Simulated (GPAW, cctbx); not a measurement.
# How far are the atoms of Mg3Ti2S2 from free atoms?

Question: by how much does bonding change the X-ray structure factors of Mg3Ti2S2, how firmly does DFT give the change, and what does a routine refinement make of it?

The start was made by putting kin elements into a known structure type; the compound need not exist, or be stable, in this form. All numbers below are calculated.

**1. Relax the structure**

The density hangs on the geometry, so cell and atoms are relaxed first, with the symmetry held. The cutoff is set higher than for the density because stress converges slowly with plane waves.

Settings: GPAW 26.7.0, PBE, 570 eV, 4×4×4 k-points, Fermi–Dirac width 0.1 eV, BFGS to 0.03 eV/Å.

```text
cell
1.0
    -2.843500000    4.925086471    0.000000000
    -5.687000000    0.000000000    0.000000000
    -2.843500000    1.641695490    4.659333333
Ti S Mg
2 2 3
Direct
0.000000000 0.000000000 0.000000000
0.500000000 0.500000000 0.500000000
0.280800000 0.280800000 0.157600000
0.719200000 0.719200000 0.842400000
0.000000000 0.000000000 0.500000000
0.000000000 0.500000000 0.500000000
0.500000000 0.000000000 0.500000000
```

```console
$ OMP_NUM_THREADS=1 mpirun -n 4 gpaw python run.py > gpaw.log
```

```text
BFGS:    0      -23.676696        4.516504
BFGS:    1      -24.263487        3.755127
BFGS:    2      -25.242618        2.417120
BFGS:    3      -25.849328        1.567444
...
BFGS:   14      -26.539133        0.052464
BFGS:   15      -26.540497        0.036707
BFGS:   16      -26.541098        0.011591
cell  5.8671 5.8671 5.7300  59.21 59.21 60.00
volume 137.771 A^3, largest force 0.012 eV/A, largest stress 0.05 GPa
```

After 16 steps the volume has changed by +5.6 % and the energy by -2.864 eV; the largest stress left is 0.05 GPa. It took 4.1 min on 4 cores of Intel(R) Xeon(R) 6975P-C (Granite Rapids) (shared host), peak memory 1.3 GiB.

Relaxed structure: R-3m (no. 166), a = 5.8671 Å, b = 5.8671 Å, c = 13.8645 Å, α = 90.00°, β = 90.00°, γ = 120.00°.

```csv
atom,mult.,x,y,z
Ti1,3,0,0,0
Ti2,3,1/3,2/3,1/6
S1,6,1/3,2/3,0.3363
Mg1,9,5/6,1/6,1/6
```

**2. The all-electron density**

X-rays see the whole electron density, so the PAW density is rebuilt with its core regions. Subtracting spherical free atoms from the same code cancels the cores and leaves the deformation density Δρ, the part due to bonding.

Settings: PBE, 450 eV, 5×5×5 k-points, Fermi–Dirac width 0.1 eV; primitive cell of 7 atoms.

```console
$ OMP_NUM_THREADS=1 mpirun -n 4 gpaw python run.py > gpaw.log
```

```text
|iter:   1|       0s |  -26.832923 | +0.19 |       |
|iter:   2|       1s |  -26.680420 | -1.15 | -1.29 |
|iter:   3|       2s |  -26.549042 | -2.01 | -1.35 |
...
|iter:  11|       9s |  -26.312281c| -6.17 | -4.19c|
|iter:  12|      10s |  -26.312278c| -6.92 | -4.77c|
|iter:  13|      11s |  -26.312279c| -7.43c| -5.28c|
```

```text
grid (60, 60, 60)  electrons 112.000  moved by bonding 1.448 e
deformation density beyond 0.5 A of the nuclei: max 0.373, min -0.226 e/A^3
atom        x       y       z   Voronoi charge  moment
Ti1    0.0000  0.0000  0.0000      0.105       0.00
Ti2    0.5000  0.5000  0.5000     -0.016       0.00
S 3    0.6696  0.6696  0.6696     -0.167       0.00
S 4    0.3304  0.3304  0.3304     -0.167       0.00
Mg5    0.0000  0.5000  0.0000      0.082       0.00
Mg6    0.5000  1.0000  1.0000      0.082       0.00
Mg7    0.0000  0.0000  0.5000      0.082       0.00
mean inner potential of superposed free atoms 14.580 V
total magnetic moment 0.000 muB
```

Deformation density in a plane through the shortest contact of the Ti atom at the origin, in 0.01 e/Å³ (clipped at ±99); x from -1.6 to 4.0 Å, y from 2.4 down to -2.4 Å:

```text
 -1  -1  -3  -3  -1  -1  -4  -2  -1  -1  -1  -1  -1   0   1   1
 -1  -1  -1  -2  -2  -2  -2  -1  -1  -1  -1  -1  -1  -1  -1  -1
  0   0   0   0   1   1   0   0   0   0   0   0   0  -1  -2  -3
  1   0  -1   0   2   1  -1   0   1   1   0   0   1   0  -1  -3
  4   2  -2  -3   5   1  -4  -1   3   3  -1  -1   2   3   0  -2
  9   8   1  -9   . -14  -5   4  10   7  -3   .   2   4   2  -1
 14  13  10  35   .   .  20  10  14  10   .   .   0   5   2   0
  9   8   1  -9   . -14  -5   4  10   7  -3   .   2   4   2  -1
  4   2  -2  -3   5   1  -4  -1   3   3  -1  -1   2   3   0  -2
  1   0  -1   0   2   1  -1   0   1   1   0   0   1   0  -1  -3
  0   0   0   0   1   1   0   0   0   0   0   0   0  -1  -2  -3
 -1  -1  -1  -2  -2  -2  -2  -1  -1  -1  -1  -1  -1  -1  -1  -1
 -1  -1  -3  -3  -1  -1  -4  -2  -1  -1  -1  -1  -1   0   1   1
```

Atoms in or within 0.15 Å of the plane: Ti (0.0, 0.0), S (2.4, 0.0) Å. Dots mark points within about 0.45 Å of a nucleus; large values next to them are atomic features.

S gains most (-0.17 e) and Mg loses most (+0.08 e), in averages over each element's sites, as electronegativity suggests. Such charges fall far short of formal ones, since overlapping free atoms already put density on their neighbours. Along the shortest contact from the Ti atom at the map's origin, Ti–S at 2.35 Å, Δρ is +0.12 e/Å³ at the midpoint; the highest value on the line, +0.34, lies at the edge of the range, 0.5 Å from Ti, and is an atomic rather than a bond feature: the build-up leans to one atom, as in a polar bond or on the flank of an anion. At the midpoints of other shortest contacts it is +0.01 (S–Mg, 2.83 Å), +0.03 (Ti–Mg, 2.87 Å), +0.01 (Mg–Mg, 2.93 Å) and -0.01 (S–S, 3.39 Å) e/Å³. Point values carry grid noise of about 0.01 e/Å³. The run needed 13 iterations, 21 s.

**3. From the density to structure factors**

The Fourier components of Δρ, added to those of the free atoms, give the static X-ray structure factors; the Mott–Bethe relation turns them into the Fourier components V of the potential that fast electrons feel.

```text
static structure factors of the conventional cell: F in electrons, V (Mott-Bethe) in volts
   h  k  l      d  |F| table  |F| free   |F| DFT   change   |V| free  |V| DFT  change %
   1  0  1  4.7708     9.607     9.500     9.851    0.351     0.236    0.148    -37.4
   0  0  3  4.6215     9.283     9.598     9.703    0.105     0.605    0.580     -4.1
   1  0 -2  4.0981    38.533    38.505    38.801    0.296     1.196    1.140     -4.6
   1  1  0  2.9335   146.004   145.837   147.234    1.397     4.406    4.272     -3.0
   1  0  4  2.8633    42.911    42.589    41.286   -1.303     1.069    1.188     11.1
   2  0 -1  2.4989   110.856   110.826   110.121   -0.704     3.020    3.069      1.6
   1  1  3  2.4767    92.382    92.471    92.756    0.285     2.679    2.659     -0.7
   1  0 -5  2.4340    12.088    12.195    13.300    1.105     0.483    0.411    -15.0
   2  0  2  2.3854   137.311   136.798   135.928   -0.870     3.289    3.344      1.7
   0  0  6  2.3107   233.656   233.317   231.475   -1.842     6.045    6.154      1.8
   2  0 -4  2.0491   135.654   135.141   134.589   -0.552     2.943    2.969      0.9
   2  1  1  1.9023     4.337     4.464     4.073   -0.391     0.240    0.255      6.5
   2  0  5  1.8732   104.074   103.910   103.246   -0.664     2.321    2.347      1.1
   2  1 -2  1.8508    30.109    29.948    30.475    0.527     0.569    0.549     -3.5
```

The largest X-ray change is -1.84 e on 006, 0.8 % of |F|. For electrons V goes as (Z − F)/g², so a change of F counts against Z − F, which is small at low angle and wherever the atoms' terms cancel: |V| of 101 moves by -37.4 % (0.24 to 0.15 V) against +3.7 % in |F|. The last three rows still change by up to 0.66 e; the table stops while the angles are still low. The tabulated Hartree–Fock atoms differ from the free DFT atoms by up to 0.51 e, so the choice of reference atom matters too.

**4. The functional ladder**

The same geometry is run with other functionals, to see whether the bonding signal is larger than the spread between approximations. Free atoms are LDA for LDA and PBE otherwise; meta-GGAs and hybrids keep PBE cores. Any other changed setting is in the row's label.

| run | ΔF 006 (e) | ΔF 110 (e) | ΔF 104 (e) | q(S) (e) | moved (e) | time |
| --- | --- | --- | --- | --- | --- | --- |
| PBE | -1.842 | +1.397 | -1.303 | -0.167 | 1.448 | 21 s |
| LDA | -1.832 | +1.361 | -1.192 | -0.160 | 1.373 | 19 s |
| r2SCAN | -1.898 | +1.411 | -1.559 | -0.210 | 1.703 | 43 s |

At the base's settings ΔF(006) spans -1.898 to -1.832 e, a spread of 4 % of the PBE value; over the three listed reflections the spread is at most 28 %, so the sign holds and the size hangs on the functional. Times are from shared hosts.

**5. What a spherical-atom refinement makes of it**

Routine crystallography fits spherical atoms. To see the bias, intensities are simulated from tabulated atoms plus the DFT change ΔF, so that bonding alone can misfit (9040 reflections of the full sphere, merged to the counts below, to 0.4 Å, 1 % proportional noise plus counting noise, assumed isotropic U as listed, Δρ smeared by the mean U) and refined with cctbx over different ranges.

| range | data | R1 | GooF | U Ti1 (true 0.0105) | U Ti2 (true 0.0105) | U S1 (true 0.0116) | U Mg1 (true 0.0126) | largest shift (Å) | Δρ max, min (e/Å³) |
| --- | --- | --- | --- | --- | --- | --- | --- | --- | --- |
| all data | 876 | 0.0088 | 1.12 | 0.0105 | 0.0105 | 0.0116 | 0.0126 | 0.0001 | 0.29, -0.20 |
| low resolution, d > 0.84 | 107 | 0.0068 | 1.92 | 0.0105 | 0.0105 | 0.0114 | 0.0125 | 0.0001 | 0.14, -0.09 |
| high order, d < 0.75 | 726 | 0.0103 | 0.95 | 0.0105 | 0.0105 | 0.0116 | 0.0126 | 0.0001 | 0.21, -0.20 |
| occupancies free, d > 0.7 | 185 | 0.0065 | 1.60 | 0.0105 | 0.0104 | 0.0115 | 0.0126 | 0.0001 | 0.17, -0.12 |

With all data GooF is 1.12, diluted by the many high-angle data; the misfit shows at low resolution; the top residual peak lies 1.61 Å from Ti and 1.83 Å from Mg. No U is off by more than 3 s.u. at low resolution. With Ti1 held at 1 and the scale free, the other occupancies refine to Ti2 0.998(0.002), S1 1.001(0.002) and Mg1 1.000(0.002), within three s.u. of full.

**6. Answer**

Bonding moves 1.45 e in the primitive cell of Mg3Ti2S2 and changes the structure factors of the conventional cell in the table above by at most 1.84 e (006, 0.8 %), and among reflections above 2 % of the strongest by up to 9.1 % (1 0 -5). The shortest bond, Ti–S, has Δρ = +0.12 e/Å³ at its midpoint, on a slope that rises towards one atom. At the base's settings ΔF(006) spans -1.898 to -1.832 e, a spread of 4 % of the PBE value; over the three listed reflections the spread is at most 28 %, so the sign holds and the size hangs on the functional. With all data GooF is 1.12, diluted by the many high-angle data. Limits: static density, frozen cores, no spin–orbit coupling; no Hubbard U on Ti.

[Outputs are excerpts: Python notices, other lines and further rows are left out; steps that failed or that the build refused (PBEsol, TPSS) are not shown.]

[Logs are printed without paths, hosts, clocks, repeated set-up lines and the standing remarks that a program may print on its own settings, such as how far it seeks lower states.]
